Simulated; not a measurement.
# 1T-SiSTe bilayer (like faces together) in a perpendicular field, part 2 of 4

What dipole does a perpendicular field induce in the 1T-SiSTe bilayer (like faces together)? A positive field points along +c.

Plane-wave DFT, LDA, built-in PAW (the session's first sound run).

So far. Step 2 (Relaxing the slab): The lattice constant a goes from 3.361 to 3.463 Å.

**3. Single point, field 0, start network**

A sawtooth potential applies the field, turning back in the middle of the vacuum. With the dipole correction the typed value is the field outside the slab. The induced dipole is small, so the SCF threshold is tight.

The cell differs from the one that the last finished run ended in (c 46.210 → 26.956 Å).

input.yaml reads:

```yaml
crystal:
  lattice:
    - [3.4634931752, 0.0, 0.0]
    - [-1.7317465876, 2.9994730755, 0.0]
    - [0.0, 0.0, 26.9564249314]
  atoms:
    - { symbol: Te, position: [0.6666666667, 0.3333333333, 0.3338721668] }
    - { symbol: Si, position: [0.0, 0.0, 0.3989006409] }
    - { symbol: S, position: [0.3333333333, 0.6666666667, 0.444584665] }
    - { symbol: Te, position: [0.0, 0.0, 0.6661278332] }
    - { symbol: Si, position: [0.3333333333, 0.6666666667, 0.600924172] }
    - { symbol: S, position: [0.6666666667, 0.3333333333, 0.5551833296] }
kpoints:
  mp_grid: { grid: [18, 18, 1] }
  band_path:
    path: [[0, 0, 0], [0.5, 0, 0], [0.33333333, 0.33333333, 0], [0, 0, 0]]
    npoints: 16
hamiltonian:
  xc: lda
scf:
  occupations: { method: fermi_dirac, width: 0.05 }
  convergence: { dr2_threshold: 1.0e-10 }
efield:
  axis: 3
  dipole_correction: true
  ramp_position: 0.97
  ramp_width: 0.06
  amplitude: 0
output:
  dos: { projected: true, e_range: [-6, 5] }
  bader: true
  write_potential: true
  write_density: true
  volumetric_format: npy
  elf: true
```

Run with:

```bash
> dft run input.yaml --threads 4 --pin off --max-ram 6144MiB --backend cpu --events-out ev --progress --plain --runs-dir out
```

Numbers of over 12 decimals in the logs are rounded to 6 here.

Log:

```text
[...]
Crystal: 6 atoms, lattice volume = 280.041 Å³
Basis set: ecut = 420 eV, 5497 PW (Γ)
Bands: 32, of which v1, the nominal top of the filled ones, is band 26 counted from 1 (25 counted from 0)
Symmetry: 6 space group operations
[...]
k-points: 37 of 324 (time reversal used)
[...]
SCF iter   1: F=—  HF=-16611.724173 eV  |F-HF|=—  |Δ(HF+E_count)|=         —  Δρ=3.96e-3  dr2=9.65e-2  ethr=1.77e-3  p=0.001 e·Å  D=4.96e-4 V/Å  ΔV_dip=-0.01 eV  dr2_dipole=6.58e-4  V_vac-E_F(+/−)=4.25/4.27 eV  ⟨swp⟩=11.6  Hψ=7300  notcnv=0
efield: sawtooth ramp at fractional position 0.9700 (set: `efield.ramp_position`, or a place that a band, a saddle search or an elastic batch's reference lends), width 0.0600; the density the first Hamiltonian is built on has a dipole p = 0.001 e·Å; the dipole correction subtracts the counter field D = 4.96e-4 V/Å, which shifts the + side's vacuum level by -0.01 eV against the − side's; the planar-averaged density in the ramp window peaks in size at 9.0e-6 e/Å³
[...]
SCF iter   2: F=—  HF=-16611.717053 eV  |F-HF|=—  |Δ(HF+E_count)|=   7.12e-3  Δρ=1.19e-3  dr2=2.32e-2  ethr=1.85e-4  p=0.000 e·Å  D=1.91e-4 V/Å  ΔV_dip=-0.01 eV  dr2_dipole=2.64e-4  V_vac-E_F(+/−)=4.66/4.67 eV  ⟨swp⟩=3.2  Hψ=2270  notcnv=0  defer=18
[...]
SCF iter   9: F=-16611.713689 eV  HF=-16611.713689 eV  |F-HF|=1.46e-11  |Δ(HF+E_count)|=  4.33e-10  Δρ=8.82e-8  dr2=3.63e-11  ethr=1.00e-12  p=-0.001 e·Å  D=-5.80e-4 V/Å  ΔV_dip=0.02 eV  dr2_dipole=7.65e-12  V_vac-E_F(+/−)=4.55/4.53 eV  ⟨swp⟩=6.3  Hψ=3602  notcnv=0
SCF 1 converged in 9 iterations: F = -16611.713689 eV  dr2 = 3.63e-11
[...]
NSCF: frozen V_eff on 49 k-points
efield: sawtooth ramp at fractional position 0.9700 (kept from the solve that this one continues, or follows in the run), width 0.0600; the density the first Hamiltonian is built on has a dipole p = -0.001 e·Å; the dipole correction subtracts the counter field D = -5.80e-4 V/Å, which shifts the + side's vacuum level by +0.02 eV against the − side's; the planar-averaged density in the ramp window peaks in size at 5.4e-6 e/Å³
[...]
SCF converged after 9 iterations
Free energy (F): -16611.713689 eV
[...]
Internal energy: -16611.697551 eV  (E = F + TS)
E sigma→0 (E₀):  -16611.705620 eV
Entropy (-TS):   -0.016138 eV (-2.690 meV/atom)
Fermi energy:    1.727239 eV
Dipole field:    D = -0.000577 V/Å  (p = -0.000893 e·Å, saw-weighted, corrected)
Work function:   Φ+ = 4.5491 eV   Φ− = 4.5336 eV
Levels:          The Fermi level and band energies are counted from a zero that moves with the ramp; work functions are not
[...]
--- Band table (eV; the first three rows and the last of 37) ---
  k-point 0: bands = [... 22 lower, 2.2544, 2.2544, 2.2838, 2.2838, 2.6229, 2.9660, 5.0127, 5.0235, ... 2 higher]
  k-point 1: bands = [... 22 lower, 1.8455, 1.8752, 2.2232, 2.2536, 2.9209, 3.1927, 5.0260, 5.0551, ... 2 higher]
  k-point 2: bands = [... 22 lower, 0.9931, 1.0323, 2.1132, 2.1446, 3.3713, 3.4835, 4.7596, 4.8866, ... 2 higher]
  k-point 36: bands = [... 22 lower, -0.9834, -0.9409, -0.1943, -0.1127, 2.1793, 2.2324, 5.3195, 5.4299, ... 2 higher]
--- Bader charges: 6 sites ---
  site symbol  charge [e]  shift [e]
     0     Te     -0.3195     0.0014
     1     Si      1.3386     0.0076
     2      S     -1.0179     0.0091
     3     Te     -0.3162     0.0015
     4     Si      1.3312     0.0074
     5      S     -1.0162     0.0089
  estimated error of the sums over rays = 4.7e-4 e
```

It took 26 s on 4 threads of Arm Neoverse V1, shared host; peak memory 0.74 GiB; 1.7 min of CPU time.

This step gave:

```
energy at zero smearing   : -16611.7056 eV
work function, upper face : 4.549 eV
dipole along the normal   : -8.93e-4 e·Å
```

Running mean over a fixed 2.7 Å (it still follows the layers) of the planar mean; the ramp of the sawtooth is left out. The electron's electrostatic potential energy less the Fermi level by z:

```
z (Å)  electron's electrostatic potential energy less the Fermi level (eV)
    4                                                                 4.53
    5                                                                 4.53
    6                                                                 4.45
    7                                                                 3.18
    8                                                                0.788
    9                                                                -2.53
   10                                                                -5.72
   11                                                                -7.74
   12                                                                -4.97
   13                                                               -0.309
   14                                                               -0.440
   15                                                                -5.22
   16                                                                -7.71
   17                                                                -5.58
   18                                                                -2.34
   19                                                                0.911
   20                                                                 3.32
   21                                                                 4.48
   22                                                                 4.55
   23                                                                 4.55
```

The density of states has structure finer than the step of the table below, so its rows give means over 0.2 eV, whole bins alone (the curve runs from -6 to 1.99 eV). Peaks (eV: height): -4.18: 8.47, -3.77: 9.08, -2.88: 5.95, -2.55: 5.76, -2.28: 10.2, -2.06: 6.12, -1.95: 8.04.

Table of density of states by energy, zero at the Fermi level; means over each step:

energy (eV), density of states (states/eV a cell) and a bar from the least value:
```
     -5.8        1.8 ###
     -5.6        2.9 ###########
     -5.4        2.5 #########
     -5.2        2.7 ##########
     -5.0        2.8 ##########
     -4.8        3.0 ############
     -4.6        3.0 ############
     -4.4        3.7 ##################
     -4.2        5.3 ##############################
     -4.0        3.8 ###################
     -3.8        4.8 ##########################
     -3.6        2.5 #########
     -3.4        2.0 #####
     -3.2        1.9 ####
     -3.0        3.1 #############
     -2.8        3.9 ###################
     -2.6        3.8 ###################
     -2.4        5.3 ##############################
     -2.2        4.1 #####################
     -2.0        4.7 #########################
     -1.8        4.5 ########################
     -1.6        2.7 ##########
     -1.4        2.1 #####
     -1.2        2.0 #####
     -1.0        2.2 ######
     -0.8        2.0 ####
     -0.6        1.9 ####
     -0.4        2.0 #####
     -0.2        2.0 #####
      0.0        2.0 #####
      0.2        2.2 ######
      0.4        2.6 ##########
      0.6        3.4 ################
      0.8        2.1 #####
      1.0        1.7 ###
      1.2        1.6 ##
      1.4        1.6 ##
      1.6        2.1 ######
      1.8        1.4
```

Projected DOS per atom over height of the atomic layer and energy from the Fermi level. Layers: Te Si S S Si Te from below.

Ten even steps from '0' (0.08 states/eV) to '9' (1.29 states/eV), each cell a mean:
```
010010
121121
121121
231132
431123
310013
310013
400004
501104
401105
905509
917609
805507
415615
103301
226623
338933
337633
225522
224422
224322
112211
```
Columns: height of the atomic layer (Å) from 9 to 18.0 (not evenly spaced); rows upwards: energy from the Fermi level (eV) from -5.96 to 1.96.

The electronic bands at the labelled points (eV, zero at the Fermi level):

```
  point  band 23  band 24  band 25  band 26  band 27  band 28  band 29  band 30
      Γ     0.53     0.53     0.56     0.56     0.90     1.24     3.29     3.30
halfway    -2.60    -1.81    -0.21    -0.15     0.76     0.88     3.19     3.28
      M    -2.38    -2.14    -0.93    -0.84    -0.83    -0.62     2.45     2.72
halfway    -2.53    -2.31    -2.02    -1.95     0.43     0.50     3.39     3.59
      K    -2.71    -2.67    -1.92    -1.84     0.45     0.51     3.59     3.70
halfway    -2.38    -2.33    -1.44    -1.01     1.57     1.70     3.37     3.47
      Γ     0.53     0.53     0.56     0.56     0.90     1.24     3.29     3.30
```

ELF in the ca plane at fractional y = 0.000, with atoms of Si and Te within 0.2 Å of it. It is the smooth field of the valence electrons, not physical close to the nuclei.

Values, 5 rows by 16 columns, each cell a mean:
```
0.00 0.00 0.00 0.00 0.00 0.04 0.15 0.30 0.55 0.46 0.25 0.03 0.07 0.12 0.22 0.42
0.00 0.00 0.00 0.00 0.01 0.21 0.55 0.53 0.51 0.55 0.60 0.17 0.38 0.60 0.45 0.52
0.00 0.00 0.00 0.00 0.02 0.32 0.66 0.52 0.34 0.43 0.72 0.26 0.54 0.81 0.60 0.39
0.00 0.00 0.00 0.00 0.01 0.15 0.45 0.50 0.58 0.58 0.50 0.12 0.28 0.45 0.36 0.54
0.00 0.00 0.00 0.00 0.00 0.02 0.08 0.24 0.49 0.40 0.20 0.02 0.04 0.06 0.20 0.37
```
Columns run along c (16.0 Å, from fractional 0.07 to 0.66 of the cell), rows up along a (3.5 Å). Atoms in or near the plane, at fractional coordinates: Si at (0.40, 0.00).

Electrostatic potential energy in the ca plane at fractional y = 0.000, with atoms of Si and Te within 0.2 Å of it. With pseudopotentials it is smooth inside the atoms' cores, unlike the true potential.

Ten even steps from '0' (-26 eV) to '9' (6 eV), each cell a mean:
```
98500004799999999999873799737999999999999999
88741036899999999988885255258999999999999999
77876677889999998887787644689999999999999999
45788887779999987776678888899999999999999999
35788887778999987766678889999999999999999999
56788787789999987777778777899999999999999999
78764357899999998888887322479999999999999999
88620005899999999999873499448999999999999999
98500003799999999999872899837999999999999999
```
Columns run along c (16.0 Å, from fractional 0.34 to 0.93 of the cell; values clipped at the 3rd and 97th percentile), rows up along a (3.5 Å). Atoms in or near the plane, at fractional coordinates: Si at (0.40, 0.00), Te at (0.67, 0.00).

Valence density in the ca plane at fractional y = 0.000, with atoms of Si and Te within 0.2 Å of it. It is the smooth field of the valence electrons, not physical close to the nuclei.

Values in units of 1e0 e/Å³, 5 rows by 16 columns, each cell a mean:
```
0.2 0.3 0.3 0.1 0.0 0.1 0.1 0.2 3.1 4.4 0.2 0.0 0.0 0.0 0.0 0.0
0.4 0.3 0.3 0.2 0.1 0.2 0.3 0.3 0.4 0.4 0.1 0.0 0.0 0.0 0.0 0.0
0.4 0.2 0.3 0.3 0.1 0.3 0.5 0.3 0.2 0.1 0.0 0.0 0.0 0.0 0.0 0.0
0.3 0.3 0.3 0.2 0.0 0.1 0.2 0.2 0.6 0.7 0.1 0.0 0.0 0.0 0.0 0.0
0.2 0.3 0.3 0.1 0.0 0.0 0.1 0.2 4.5 6.6 0.2 0.0 0.0 0.0 0.0 0.0
```
Columns run along c (16.0 Å, from fractional 0.34 to 0.93 of the cell), rows up along a (3.5 Å). Atoms in or near the plane, at fractional coordinates: Si at (0.40, 0.00), Te at (0.67, 0.00).

The work function of the upper face is 4.55 eV.

**4. Atoms held, field 0.05 V/Å**

input.yaml, as its differences from that of step 3:

```diff
@@ -27,6 +27,4 @@
   ramp_width: 0.06
-  amplitude: 0
+  amplitude: 0.05
 output:
-  dos: { projected: true, e_range: [-6, 5] }
-  bader: true
   write_potential: true
@@ -34,2 +32 @@
   volumetric_format: npy
-  elf: true
```

Log:

```text
[...]
Crystal: 6 atoms, lattice volume = 280.041 Å³
Basis set: ecut = 420 eV, 5497 PW (Γ)
Bands: 32, of which v1, the nominal top of the filled ones, is band 26 counted from 1 (25 counted from 0)
Symmetry: 6 space group operations
[...]
k-points: 37 of 324 (time reversal used)
[...]
k-point 0: bands = [... 22 lower, 2.2517, 2.2517, 2.2863, 2.2863, 2.6224, 2.9662, 4.9732, 5.0584, ... 2 higher]
  k-point 1: bands = [... 22 lower, 1.8428, 1.8779, 2.2207, 2.2560, 2.9203, 3.1930, 5.0116, 5.0644, ... 2 higher]
  k-point 2: bands = [... 22 lower, 0.9909, 1.0343, 2.1108, 2.1468, 3.3702, 3.4842, 4.7576, 4.8875, ... 2 higher]
  k-point 36: bands = [... 22 lower, -0.9813, -0.9439, -0.1885, -0.1180, 2.1748, 2.2368, 5.3246, 5.4234, ... 2 higher]
[key lines of the parts left out:]
SCF converged after 11 iterations
Free energy (F): -16611.714478 eV
Fermi energy:    1.727364 eV
Dipole field:    D = 0.020986 V/Å  (p = 0.032479 e·Å, saw-weighted, corrected)
```

The job ended after 17 s (4 threads; peak memory 0.73 GiB).

The dipole is 0.0325 e·Å.

**5. Atoms held, field -0.05 V/Å**

input.yaml, as its differences from that of step 4:

```diff
@@ -27,3 +27,3 @@
   ramp_width: 0.06
-  amplitude: 0.05
+  amplitude: -0.05
 output:
```

Log:

```text
[...]
Crystal: 6 atoms, lattice volume = 280.041 Å³
Basis set: ecut = 420 eV, 5497 PW (Γ)
Bands: 32, of which v1, the nominal top of the filled ones, is band 26 counted from 1 (25 counted from 0)
Symmetry: 6 space group operations
[...]
k-points: 37 of 324 (time reversal used)
[...]
k-point 0: bands = [... 22 lower, 2.2568, 2.2568, 2.2811, 2.2811, 2.6231, 2.9657, 4.9739, 5.0587, ... 2 higher]
  k-point 1: bands = [... 22 lower, 1.8480, 1.8724, 2.2255, 2.2510, 2.9211, 3.1923, 5.0109, 5.0589, ... 2 higher]
  k-point 2: bands = [... 22 lower, 0.9947, 1.0303, 2.1152, 2.1422, 3.3717, 3.4828, 4.7582, 4.8858, ... 2 higher]
  k-point 36: bands = [... 22 lower, -0.9858, -0.9381, -0.2002, -0.1076, 2.1837, 2.2278, 5.3141, 5.4361, ... 2 higher]
[key lines of the parts left out:]
SCF converged after 11 iterations
Free energy (F): -16611.714568 eV
Fermi energy:    1.726865 eV
Dipole field:    D = -0.022147 V/Å  (p = -0.034275 e·Å, saw-weighted, corrected)
```

The job ended after 17 s (4 threads; peak memory 0.72 GiB; 66 s of CPU time).

The dipole is -0.0343 e·Å.

**6. Single point, field 0.1 V/Å**

input.yaml, as its differences from that of step 5:

```diff
@@ -25,5 +25,5 @@
   dipole_correction: true
-  ramp_position: 0.97
-  ramp_width: 0.06
-  amplitude: -0.05
+  ramp_position: 0.9659
+  ramp_width: 0.0683
+  amplitude: 0.1
 output:
```

Log:

```text
[...]
Crystal: 6 atoms, lattice volume = 280.041 Å³
Basis set: ecut = 420 eV, 5497 PW (Γ)
Bands: 32, of which v1, the nominal top of the filled ones, is band 26 counted from 1 (25 counted from 0)
Symmetry: 6 space group operations
[...]
k-points: 37 of 324 (time reversal used)
[...]
k-point 0: bands = [... 22 lower, 2.2488, 2.2488, 2.2886, 2.2886, 2.6214, 2.9661, 4.9238, 5.0945, ... 2 higher]
  k-point 1: bands = [... 22 lower, 1.8397, 1.8803, 2.2179, 2.2582, 2.9192, 3.1929, 4.9790, 5.0742, ... 2 higher]
  k-point 2: bands = [... 22 lower, 0.9884, 1.0362, 2.1080, 2.1489, 3.3685, 3.4848, 4.7519, 4.8884, ... 2 higher]
  k-point 36: bands = [... 22 lower, -0.9795, -0.9471, -0.1830, -0.1235, 2.1700, 2.2409, 5.3294, 5.4167, ... 2 higher]
[key lines of the parts left out:]
SCF converged after 11 iterations
Free energy (F): -16611.716937 eV
Fermi energy:    1.727157 eV
Dipole field:    D = 0.042554 V/Å  (p = 0.065856 e·Å, saw-weighted, corrected)
```

The job ended after 17 s (4 threads; peak memory 0.73 GiB; 66 s of CPU time).

The dipole is 0.0659 e·Å.

**7. Single point, field 0.2 V/Å**

input.yaml, as its differences from that of step 6:

```diff
@@ -27,3 +27,3 @@
   ramp_width: 0.0683
-  amplitude: 0.1
+  amplitude: 0.2
 output:
```

Log:

```text
[...]
Crystal: 6 atoms, lattice volume = 280.041 Å³
Basis set: ecut = 420 eV, 5497 PW (Γ)
Bands: 32, of which v1, the nominal top of the filled ones, is band 26 counted from 1 (25 counted from 0)
Symmetry: 6 space group operations
[...]
k-points: 37 of 324 (time reversal used)
[...]
k-point 0: bands = [... 22 lower, 2.2424, 2.2424, 2.2925, 2.2925, 2.6182, 2.9654, 4.8048, 5.1582, ... 2 higher]
  k-point 1: bands = [... 22 lower, 1.8329, 1.8845, 2.2115, 2.2621, 2.9157, 3.1925, 4.8734, 5.0825, ... 2 higher]
  k-point 2: bands = [... 22 lower, 0.9823, 1.0397, 2.1018, 2.1527, 3.3632, 3.4859, 4.7278, 4.8898, ... 2 higher]
  k-point 36: bands = [... 22 lower, -0.9765, -0.9541, -0.1726, -0.1350, 2.1598, 2.2485, 5.3382, 5.4024, ... 2 higher]
[key lines of the parts left out:]
SCF converged after 10 iterations
Free energy (F): -16611.726860 eV
Fermi energy:    1.726053 eV
Dipole field:    D = 0.085695 V/Å  (p = 0.132622 e·Å, saw-weighted, corrected)
```

Elapsed: 17 s, on 4 threads; peak memory 0.73 GiB.

The dipole is 0.133 e·Å.

**8. Single point, field 0.3 V/Å**

input.yaml, as its differences from that of step 7:

```diff
@@ -25,6 +25,8 @@
   dipole_correction: true
-  ramp_position: 0.9659
-  ramp_width: 0.0683
-  amplitude: 0.2
+  ramp_position: 0.9632
+  ramp_width: 0.0736
+  amplitude: 0.3
 output:
+  dos: { projected: true, e_range: [-6, 5] }
+  bader: true
   write_potential: true
@@ -32 +34,2 @@
   volumetric_format: npy
+  elf: true
```

Log:

```text
[...]
Crystal: 6 atoms, lattice volume = 280.041 Å³
Basis set: ecut = 420 eV, 5497 PW (Γ)
Bands: 32, of which v1, the nominal top of the filled ones, is band 26 counted from 1 (25 counted from 0)
Symmetry: 6 space group operations
[...]
k-points: 37 of 324 (time reversal used)
[...]
k-point 36: bands = [... 22 lower, -0.9741, -0.9617, -0.1628, -0.1471, 2.1490, 2.2555, 5.3461, 5.3874, ... 2 higher]
--- Bader charges: 6 sites ---
  site symbol  charge [e]  shift [e]
     0     Te     -0.3368     0.0014
     1     Si      1.3380     0.0076
     2      S     -1.0160     0.0090
     3     Te     -0.2988     0.0015
     4     Si      1.3318     0.0074
     5      S     -1.0181     0.0089
  estimated error of the sums over rays = 4.7e-4 e
[key lines of the parts left out:]
SCF converged after 11 iterations
Free energy (F): -16611.743462 eV
Fermi energy:    1.724151 eV
Dipole field:    D = 0.128854 V/Å  (p = 0.199415 e·Å, saw-weighted, corrected)
```

Run time: 27 s. Hardware: 4 threads; peak memory 0.73 GiB.

The dipole is 0.199 e·Å.

(Continued in part 3 of 4.)

[Logs are printed without paths, hosts, clocks, repeated set-up lines and the standing remarks that a program may print on its own settings, such as how far it seeks lower states.]

[Hosts, paths, dates, database ids (printed as entryN), source tags and the programs' standing remarks are cut or masked in the printed files.]

[Maps of the electrostatic potential energy from the program leave out the sawtooth potential of an applied field or a dipole correction, so their vacuum need not be flat; planar profiles and work functions include it.]

[The density of states shown here was stored with 400 of the rows of the run's finer table, so its peaks can read low, often by over a quarter, or be missed, and its means over a window can be off by a tenth or more.]
